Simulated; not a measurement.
# Stack of 1T-HfS2 under 1T-HgI2, shifted by two thirds of the diagonal in a perpendicular field, part 2 of 3

Aim: how the stack of 1T-HfS2 under 1T-HgI2, shifted by two thirds of the diagonal screens a field along its normal, and what the field does to its bands. A positive field points along +c.

Plane-wave DFT, PBE-D3(BJ), built-in PAW.

So far. Step 2 (Relaxing the slab): The lattice constant a goes from 3.674 to 3.859 Å.

### Step 3. Atoms held, field 0

A sawtooth potential applies the field, turning back in the middle of the vacuum. With the dipole correction the typed value is the field outside the slab. The induced dipole is small, so the SCF threshold is tight.

The cell differs from the one that the last finished run ended in (c 50.033 → 28.252 Å).

File input.yaml:

```yaml
crystal:
  lattice:
    - [3.8588376848, 0.0, 0.0]
    - [-1.9294188424, 3.3418514641, 0.0]
    - [0.0, 0.0, 28.2516690547]
  atoms:
    - { symbol: S, position: [0.6666666667, 0.3333333333, 0.3185652495] }
    - { symbol: Hf, position: [0.0, 0.0, 0.3659280957] }
    - { symbol: S, position: [0.3333333333, 0.6666666667, 0.4132861482] }
    - { symbol: I, position: [0.3333333333, 0.6666666667, 0.542216896] }
    - { symbol: Hg, position: [0.6666666667, 0.3333333333, 0.6118433245] }
    - { symbol: I, position: [0.0, 0.0, 0.6814347505] }
kpoints:
  mp_grid: { grid: [18, 18, 1] }
  band_path:
    path: [[0, 0, 0], [0.5, 0, 0], [0.33333333, 0.33333333, 0], [0, 0, 0]]
    npoints: 16
hamiltonian:
  xc: pbe
  dispersion: d3bj
scf:
  occupations: { method: fermi_dirac, width: 0.02585 }
  convergence: { dr2_threshold: 1.0e-10 }
efield:
  axis: 3
  dipole_correction: true
  ramp_position: 0.97
  ramp_width: 0.06
  amplitude: 0
output:
  dos: { projected: true, e_range: [-6, 5] }
  bader: true
  write_potential: true
  write_density: true
  volumetric_format: npy
  elf: true
```

Launch:

```bash
> dft run input.yaml --threads 4 --pin off --max-ram 6144MiB --backend cpu --events-out ev --progress --plain --runs-dir out
```

Numbers of over 12 decimals in the logs are rounded to 6 here.

The log of the run:

```text
[...]
Crystal: 6 atoms, lattice volume = 364.324 Å³
Basis set: ecut = 420 eV, 7175 PW (Γ)
Bands: 56, of which v1, the nominal top of the filled ones, is band 46 counted from 1 (45 counted from 0)
Symmetry: 6 space group operations
[...]
k-points: 37 of 324 (time reversal used)
[...]
SCF iter   1: F=—  HF=-46371.094335 eV  |F-HF|=—  |Δ(HF+E_count)|=         —  Δρ=1.28e-3  dr2=2.33e-2  ethr=1.77e-3  p=0.046 e·Å  D=2.27e-2 V/Å  ΔV_dip=-0.64 eV  dr2_dipole=1.13e-2  V_vac-E_F(+/−)=4.79/5.43 eV  ⟨swp⟩=12.0  Hψ=10161  notcnv=0  defer=21
efield: sawtooth ramp at fractional position 0.9700 (set: `efield.ramp_position`, or a place that a band, a saddle search or an elastic batch's reference lends), width 0.0600; the density the first Hamiltonian is built on has a dipole p = 0.046 e·Å; the dipole correction subtracts the counter field D = 2.27e-2 V/Å, which shifts the + side's vacuum level by -0.64 eV against the − side's; the planar-averaged density in the ramp window peaks in size at 8.2e-6 e/Å³
[...]
SCF iter   2: F=—  HF=-46371.088359 eV  |F-HF|=—  |Δ(HF+E_count)|=   5.98e-3  Δρ=8.62e-4  dr2=1.37e-2  ethr=2.54e-5  p=0.002 e·Å  D=9.01e-4 V/Å  ΔV_dip=-0.03 eV  dr2_dipole=2.63e-3  V_vac-E_F(+/−)=4.99/5.02 eV  ⟨swp⟩=3.2  Hψ=3933  notcnv=0  defer=161
[...]
SCF iter  13: F=-46371.086428 eV  HF=-46371.086428 eV  |F-HF|=8.00e-11  |Δ(HF+E_count)|=  4.37e-11  Δρ=8.29e-8  dr2=3.85e-11  ethr=1.00e-12  p=0.004 e·Å  D=1.80e-3 V/Å  ΔV_dip=-0.05 eV  dr2_dipole=4.98e-12  V_vac-E_F(+/−)=4.95/5.00 eV  ⟨swp⟩=12.2  Hψ=7649  notcnv=0
SCF 1 converged in 13 iterations: F = -46371.086428 eV  dr2 = 3.85e-11
[...]
NSCF: frozen V_eff on 49 k-points
efield: sawtooth ramp at fractional position 0.9700 (kept from the solve that this one continues, or follows in the run), width 0.0600; the density the first Hamiltonian is built on has a dipole p = 0.004 e·Å; the dipole correction subtracts the counter field D = 1.80e-3 V/Å, which shifts the + side's vacuum level by -0.05 eV against the − side's; the planar-averaged density in the ramp window peaks in size at 6.4e-6 e/Å³
[...]
SCF converged after 13 iterations
Free energy (F): -46371.086428 eV
[...]
Internal energy: -46371.086393 eV  (E = F + TS)
E sigma→0 (E₀):  -46371.086411 eV
Entropy (-TS):   -0.000035 eV (-0.006 meV/atom)
Fermi energy:    1.628946 eV
Dipole field:    D = 0.001804 V/Å  (p = 0.003632 e·Å, saw-weighted, corrected)
Work function:   Φ+ = 4.9495 eV   Φ− = 5.0005 eV
Levels:          The Fermi level and band energies are counted from a zero that moves with the ramp; work functions are not
[...]
--- Band table (eV; the first three rows and the last of 37) ---
  k-point 0: bands = [... 42 lower, 0.9789, 0.9789, 1.4834, 1.4834, 2.0482, 2.0482, 2.8972, 3.1252, ... 6 higher]
  k-point 1: bands = [... 42 lower, 0.7765, 0.9430, 1.2967, 1.4526, 2.0871, 2.1454, 2.9766, 3.2368, ... 6 higher]
  k-point 2: bands = [... 42 lower, 0.3126, 0.8327, 0.8377, 1.3716, 2.1149, 2.3908, 3.1660, 3.4535, ... 6 higher]
  k-point 36: bands = [... 42 lower, -1.3705, -1.3419, -0.0713, 0.0262, 2.3491, 2.4466, 3.5619, 3.5628, ... 6 higher]
--- Bader charges: 6 sites ---
  site symbol  charge [e]  shift [e]
     0      S     -1.0977     0.0004
     1     Hf      2.1915     0.0009
     2      S     -1.1019     0.0004
     3      I     -0.1978     0.0000
     4     Hg      0.4158     0.0000
     5      I     -0.2099     0.0000
  estimated error of the sums over rays = 7.2e-4 e
```

Wall time 43 s (4 threads of Arm Neoverse V2, shared host); peak memory 1.3 GiB.

Reading the cycles: dr2 is the Hartree energy of the density residual (eV), the measure of convergence; HF is the Harris–Foulkes estimate of the energy, which meets the free energy F at convergence.

This step gave:

```
dipole along the normal            : 0.003632 e·Å
gap along the path                 : 0.3093 eV
smallest direct gap along the path : 0.5649 eV
step between the vacuum levels     : -0.05096 eV
ionisation energy, upper face      : 5.095 eV
electron affinity, upper face      : 4.786 eV
ionisation energy, lower face      : 5.146 eV
gap, the smaller of path and mesh  : 0.3093 eV
```

Running mean over a fixed 2.5 Å (it still follows the layers) of the planar mean; the ramp of the sawtooth is left out. Table of electron's electrostatic potential energy less the Fermi level by z:

z (Å), electron's electrostatic potential energy less the Fermi level (eV) and a bar from the least value:
```
        4       5.00 ##############################
        5       5.00 ##############################
        6       4.98 ##############################
        7       4.54 #############################
        8       1.07 #####################
        9      -4.16 #########
       10      -7.99 
       11      -7.36 #
       12      -2.41 #############
       13       2.09 #######################
       14       2.01 #######################
       15      -0.67 #################
       16      -3.34 ###########
       17      -4.62 ########
       18      -4.51 ########
       19      -2.10 ##############
       20       0.57 ####################
       21       3.42 ##########################
       22       4.85 ##############################
       23       4.94 ##############################
       24       4.95 ##############################
       25       4.95 ##############################
```

The density of states has structure finer than the step of the table below, so its rows give means over 0.2 eV, whole bins alone (the curve runs from -6 to 2.16 eV). Peaks (eV: height): -5.12: 11.7, -4.59: 11.0, -3.49: 12.8, -2.88: 15.8, -1.48: 15.9, 1.72: 11.7, 1.94: 15.4.

Density of states against energy, zero at the Fermi level of the run, which the smearing sets inside the gap; means over each step:

energy (eV), density of states (states/eV a cell) and a bar:
```
     -5.8        1.1 #####
     -5.6        2.4 ##########
     -5.4        5.1 #####################
     -5.2        6.2 #########################
     -5.0        2.5 ##########
     -4.8        2.6 ##########
     -4.6        7.0 ############################
     -4.4        4.4 ##################
     -4.2        4.5 ##################
     -4.0        5.1 ####################
     -3.8        4.0 ################
     -3.6        4.6 ###################
     -3.4        4.6 ###################
     -3.2        4.8 ###################
     -3.0        6.7 ###########################
     -2.8        7.5 ##############################
     -2.6        5.1 ####################
     -2.4        4.8 ###################
     -2.2        4.4 ##################
     -2.0        4.2 #################
     -1.8        4.9 ###################
     -1.6        5.6 #######################
     -1.4        5.2 #####################
     -1.2        3.2 #############
     -1.0        2.7 ###########
     -0.8        3.2 #############
     -0.6        1.6 ######
     -0.4        1.0 ####
     -0.2        0.5 ##
      0.0        0.0 
      0.2        1.2 #####
      0.4        3.1 ############
      0.6        4.1 ################
      0.8        5.9 ########################
      1.0        2.2 #########
      1.2        2.0 ########
      1.4        1.9 #######
      1.6        4.4 #################
      1.8        7.5 ##############################
      2.0        6.4 ##########################
```

Projected DOS per atom over height of the atomic layer and energy from the Fermi level. Layers: S Hf S I Hg I from below.

Ten even steps from '0' (0.00 states/eV) to '9' (4.45 states/eV), each cell a mean:
```
090000
060010
010000
040011
050000
010000
000000
000101
000303
000403
101303
101202
202202
312404
202101
313101
222101
212101
324000
001131
111121
000000
```
Columns: height of the atomic layer (Å) from 9 to 19.3 (not evenly spaced); rows upwards: energy from the Fermi level (eV) from -5.96 to 2.14.

Electronic bands along the path, in eV, zero at the Fermi level of the run, which the smearing sets inside the gap:

```csv
point,band 43,band 44,band 45,band 46,band 47,band 48,band 49,band 50
Γ,-0.65,-0.65,-0.15,-0.15,0.42,0.42,1.27,1.50
halfway,-1.97,-1.56,-1.26,-0.53,0.35,1.50,1.57,2.10
M,-2.47,-1.85,-1.49,-0.79,0.16,0.39,1.71,1.95
halfway,-2.69,-2.56,-1.56,-1.46,0.70,0.73,1.68,1.93
K,-3.00,-2.97,-1.70,-1.60,0.72,0.82,1.93,1.93
halfway,-2.24,-1.68,-1.34,-1.09,0.85,1.21,1.65,2.15
Γ,-0.65,-0.65,-0.15,-0.15,0.42,0.42,1.27,1.50
```

ELF in the ca plane at fractional y = 0.000, with atoms of Hf and I within 0.2 Å of it. It is the smooth field of the valence electrons, not physical close to the nuclei.

Ten even steps from '0' (0.00) to '9' (0.84), each cell a mean:
```
00000000000499982000000000000000026752257885
00000001221268741221000012332110125776678974
00000013565312124664100146776421222578888752
00000136788731247887300268887522222245665310
00000247888852368987400379888632332111110000
00000246888742258887400378888632332123322100
00000125687521136876200257887522222367887631
00000002343235422443100024554211113777788863
00000000111389972110000001111000026764468875
00000000000599983000000000000000036652447885
```
Columns run along c (16.0 Å, from fractional 0.19 to 0.76 of the cell), rows up along a (3.9 Å). Atoms in or near the plane, at fractional coordinates: Hf at (0.37, 0.00), I at (0.68, 0.00).

Electrostatic potential energy in the ca plane at fractional y = 0.000, with atoms of Hf and I within 0.2 Å of it. With pseudopotentials it is smooth inside the atoms' cores, unlike the true potential.

Ten even steps from '0' (-30 eV) to '9' (7 eV), each cell a mean:
```
98740000268999999999999999863797368999999999
99862001578999999999999999974343479999999999
99886556789999999998899988888656899999999999
99888888888999999987788887889989999999999999
98888888888999999876678877789999999999999999
98888888888999999887788877889999999999999999
99887777889999999988889888888878899999999999
99875213689999999999999999986434689999999999
99751000378999999999999999973575379999999999
98730000168999999999999999863899358999999999
```
Columns run along c (16.0 Å, from fractional 0.29 to 0.86 of the cell; values clipped at the 3rd and 97th percentile), rows up along a (3.9 Å). Atoms in or near the plane, at fractional coordinates: Hf at (0.37, 0.00), I at (0.68, 0.00).

Valence density in the ca plane at fractional y = 0.000, with atoms of Hf and I within 0.2 Å of it. It is the smooth field of the valence electrons, not physical close to the nuclei.

Ten steps, logarithmic in the rise over the least value, from '0' (0 e/Å³) to '9' (30 e/Å³), each cell a mean:
```
00000000001379862000000000000000001257863100
00000000000246531000000000000000001134432100
00000000001112211100000000011000001112211000
00000000011110011110000001111111111001100000
00000000111110011110000001121111111000000000
00000000011110011110000001111111111000000000
00000000011111111100000000111101111111110000
00000000000124321000000000000000001123321000
00000000000268752000000000000000001236642100
00000000001489973000000000000000001258863100
```
Columns run along c (16.0 Å, from fractional 0.19 to 0.76 of the cell), rows up along a (3.9 Å). Atoms in or near the plane, at fractional coordinates: Hf at (0.37, 0.00), I at (0.68, 0.00).

The gap is 0.31 eV, with the valence edge 5.10 eV and the conduction edge 4.79 eV under the upper vacuum level. Spin-orbit coupling, left out in this run, matters for the bands of elements this heavy.

### Step 4. Single point, field 0.1 V/Å

Edit input.yaml of step 3 so:

```diff
@@ -28,6 +28,4 @@
   ramp_width: 0.06
-  amplitude: 0
+  amplitude: 0.1
 output:
-  dos: { projected: true, e_range: [-6, 5] }
-  bader: true
   write_potential: true
@@ -35,2 +33 @@
   volumetric_format: npy
-  elf: true
```

The log of the run:

```text
[...]
Crystal: 6 atoms, lattice volume = 364.324 Å³
Basis set: ecut = 420 eV, 7175 PW (Γ)
Bands: 56, of which v1, the nominal top of the filled ones, is band 46 counted from 1 (45 counted from 0)
Symmetry: 6 space group operations
[...]
k-points: 37 of 324 (time reversal used)
[...]
k-point 0: bands = [... 42 lower, 1.0400, 1.0400, 1.5465, 1.5465, 1.9958, 1.9958, 2.8635, 3.1715, ... 6 higher]
  k-point 1: bands = [... 42 lower, 0.8373, 1.0041, 1.3597, 1.5157, 2.0346, 2.0929, 2.9412, 3.2846, ... 6 higher]
  k-point 2: bands = [... 42 lower, 0.3691, 0.8954, 0.8989, 1.4347, 2.0624, 2.3383, 3.1355, 3.4960, ... 6 higher]
  k-point 36: bands = [... 42 lower, -1.4072, -1.3851, -0.0016, 0.0750, 2.3938, 2.4117, 3.5069, 3.5128, ... 6 higher]
[key lines of the parts left out:]
SCF converged after 16 iterations
Free energy (F): -46371.090751 eV
Fermi energy:    1.635992 eV
Dipole field:    D = 0.041282 V/Å  (p = 0.083117 e·Å, saw-weighted, corrected)
```

Elapsed: 40 s, on 4 threads; peak memory 1.2 GiB; 2.6 min of CPU time.

The dipole is 0.0831 e·Å, 0.0795 e·Å from its value without field, and the gap 0.199 eV.

### Step 5. Single point, field -0.1 V/Å

Edit input.yaml of step 4 so:

```diff
@@ -28,3 +28,3 @@
   ramp_width: 0.06
-  amplitude: 0.1
+  amplitude: -0.1
 output:
```

The log of the run:

```text
[...]
Crystal: 6 atoms, lattice volume = 364.324 Å³
Basis set: ecut = 420 eV, 7175 PW (Γ)
Bands: 56, of which v1, the nominal top of the filled ones, is band 46 counted from 1 (45 counted from 0)
Symmetry: 6 space group operations
[...]
k-points: 37 of 324 (time reversal used)
[...]
k-point 0: bands = [... 42 lower, 0.9107, 0.9107, 1.4142, 1.4142, 2.1068, 2.1068, 2.9076, 3.1014, ... 6 higher]
  k-point 1: bands = [... 42 lower, 0.7089, 0.8748, 1.2276, 1.3834, 2.1455, 2.2039, 2.9938, 3.2063, ... 6 higher]
  k-point 2: bands = [... 42 lower, 0.2530, 0.7642, 0.7694, 1.3024, 2.1733, 2.4494, 3.1777, 3.4291, ... 6 higher]
  k-point 36: bands = [... 42 lower, -1.3134, -1.2706, -0.1474, -0.0265, 2.2801, 2.5054, 3.6185, 3.6229, ... 6 higher]
[key lines of the parts left out:]
SCF converged after 16 iterations
Free energy (F): -46371.089997 eV
Fermi energy:    1.617851 eV
Dipole field:    D = -0.037226 V/Å  (p = -0.074951 e·Å, saw-weighted, corrected)
```

Run time: 37 s. Hardware: 4 threads; peak memory 1.2 GiB.

The dipole is -0.0750 e·Å, -0.0786 e·Å from its value without field, and the gap 0.420 eV.

### Step 6. Atoms held, field 0.5 V/Å

Edit input.yaml of step 5 so:

```diff
@@ -28,3 +28,3 @@
   ramp_width: 0.06
-  amplitude: -0.1
+  amplitude: 0.5
 output:
```

The log of the run:

```text
[...]
Crystal: 6 atoms, lattice volume = 364.324 Å³
Basis set: ecut = 420 eV, 7175 PW (Γ)
Bands: 56, of which v1, the nominal top of the filled ones, is band 46 counted from 1 (45 counted from 0)
Symmetry: 6 space group operations
[...]
k-points: 37 of 324 (time reversal used)
[...]
k-point 0: bands = [... 42 lower, 1.1465, 1.1465, 1.6626, 1.6626, 1.9286, 1.9286, 2.8033, 3.2966, ... 6 higher]
  k-point 1: bands = [... 42 lower, 0.9445, 1.1107, 1.4761, 1.6318, 1.9667, 2.0253, 2.8806, 3.4085, ... 6 higher]
  k-point 2: bands = [... 42 lower, 0.4734, 1.0057, 1.0125, 1.5508, 1.9927, 2.2701, 3.0786, 3.6120, ... 6 higher]
  k-point 36: bands = [... 42 lower, -1.4811, -1.3517, 0.1404, 0.1687, 2.3234, 2.5315, 3.4287, 3.4486, ... 6 higher]
[key lines of the parts left out:]
SCF converged after 16 iterations
Free energy (F): -46371.190951 eV
Fermi energy:    1.654590 eV
Dipole field:    D = 0.209410 V/Å  (p = 0.421622 e·Å, saw-weighted, corrected)
```

Wall time 38 s (4 threads); peak memory 1.3 GiB; 2.5 min of CPU time.

The dipole is 0.422 e·Å, 0.418 e·Å from its value without field.

### Step 7. Atoms held, field -0.3 V/Å

Edit input.yaml of step 6 so:

```diff
@@ -28,4 +28,6 @@
   ramp_width: 0.06
-  amplitude: 0.5
+  amplitude: -0.3
 output:
+  dos: { projected: true, e_range: [-6, 5] }
+  bader: true
   write_potential: true
@@ -33 +35,2 @@
   volumetric_format: npy
+  elf: true
```

The log of the run:

```text
[...]
Crystal: 6 atoms, lattice volume = 364.324 Å³
Basis set: ecut = 420 eV, 7175 PW (Γ)
Bands: 56, of which v1, the nominal top of the filled ones, is band 46 counted from 1 (45 counted from 0)
Symmetry: 6 space group operations
[...]
k-points: 37 of 324 (time reversal used)
[...]
k-point 36: bands = [... 42 lower, -1.1952, -1.1258, -0.3043, -0.1318, 2.1366, 2.6250, 3.7314, 3.7469, ... 6 higher]
--- Bader charges: 6 sites ---
  site symbol  charge [e]  shift [e]
     0      S     -1.0824     0.0004
     1     Hf      2.1924     0.0009
     2      S     -1.1105     0.0004
     3      I     -0.1864     0.0000
     4     Hg      0.4151     0.0000
     5      I     -0.2281     0.0000
  estimated error of the sums over rays = 6.6e-4 e
[key lines of the parts left out:]
SCF converged after 15 iterations
Free energy (F): -46371.120661 eV
Fermi energy:    1.525519 eV
Dipole field:    D = -0.115055 V/Å  (p = -0.231650 e·Å, saw-weighted, corrected)
```

Wall time 46 s (4 threads); peak memory 1.3 GiB; 3 min of CPU time.

The dipole is -0.232 e·Å, -0.235 e·Å from its value without field, and the gap 0.506 eV.

### Step 8. Response, atoms held

This step: plane-wave DFT, PBE-D3(BJ), built-in PAW; response to a field along the normal, atoms held.

The dipoles give the slope, and the difference of two potentials shows where the field is screened.

This step gave:

| Item | Value |
| --- | --- |
| equivalent conductor thickness p/(ε₀AE) | 11.09 Å |
| distance between the outer atoms | 10.25 Å |

The dipole of the cell by applied field:

```csv
applied field (V/Å),dipole of the cell (e·Å)
-0.300,-0.232
-0.100,-0.0750
0.000,0.00363
0.100,0.0831
0.500,0.422
```

Local field over the applied field, running mean. From the potentials at -0.1 and 0.1 V/Å; running mean over 2.5 Å. Table of local field over applied field by z:

z (Å), local field over applied field and a bar:
```
      4.5      0.999 ##############################
      5.0      0.998 ##############################
      5.5      0.992 ##############################
      6.0      0.977 #############################
      6.5      0.936 ############################
      7.0      0.845 #########################
      7.5      0.698 ####################
      8.0      0.527 ###############
      8.5      0.355 ##########
      9.0      0.210 #####
      9.5      0.115 ##
     10.0      0.074 #
     10.5      0.064 
     11.0      0.075 #
     11.5      0.121 ##
     12.0      0.203 #####
     12.5      0.295 ########
     13.0      0.358 ##########
     13.5      0.369 ##########
     14.0      0.321 #########
     14.5      0.230 ######
     15.0      0.131 ###
     15.5      0.066 
     16.0      0.052 
     16.5      0.062 
     17.0      0.072 #
     17.5      0.072 #
     18.0      0.065 
     18.5      0.060 
     19.0      0.082 #
     19.5      0.172 ####
     20.0      0.323 #########
     20.5      0.501 ##############
     21.0      0.679 ####################
     21.5      0.833 #########################
     22.0      0.928 ############################
     22.5      0.973 #############################
     23.0      0.991 ##############################
     23.5      0.997 ##############################
     24.0      0.999 ##############################
```

Electrons, planar mean, per unit field. Induced electron density against z:

```csv
z (Å),induced electron density (e/Å³ per V/Å)
5,9.2e-6
6,1.0e-4
7,8.5e-4
8,0.00349
9,7.1e-4
10,-2.6e-4
11,8.0e-5
12,-0.00120
13,-0.00133
14,0.00225
15,6.7e-4
16,-3.7e-5
17,-4.1e-4
18,6.8e-4
19,-9.9e-5
20,-0.00258
21,-0.00214
22,-3.5e-4
23,-4.0e-5
24,-3.7e-6
```

The smaller of the gaps on the path and on the k-mesh, counted as 0 under 0.03 eV. The gap by applied field:

```csv
applied field (V/Å),gap (eV)
-0.300,0.506
-0.100,0.420
0.000,0.309
0.100,0.199
0.500,0
```

By hand: between -0.1 and 0.1 V/Å the dipole changes by 0.1581 e·Å, a slope of 0.7903 e·Å²/V. A perfect conductor of thickness t has p = ε₀AEt, so t = 180.95 × 0.7903 / 12.896 = 11.09 Å (e/ε₀ = 180.95 V·Å, A in Å²).

The induced dipole is that of a conductor 11.09 Å thick.

(Continued in part 3 of 3.)

[Logs are printed without paths, hosts, clocks, repeated set-up lines and the standing remarks that a program may print on its own settings, such as how far it seeks lower states.]

[Hosts, paths, dates, database ids (printed as entryN), source tags and the programs' standing remarks are cut or masked in the printed files.]

[Maps of the electrostatic potential energy from the program leave out the sawtooth potential of an applied field or a dipole correction, so their vacuum need not be flat; planar profiles and work functions include it.]
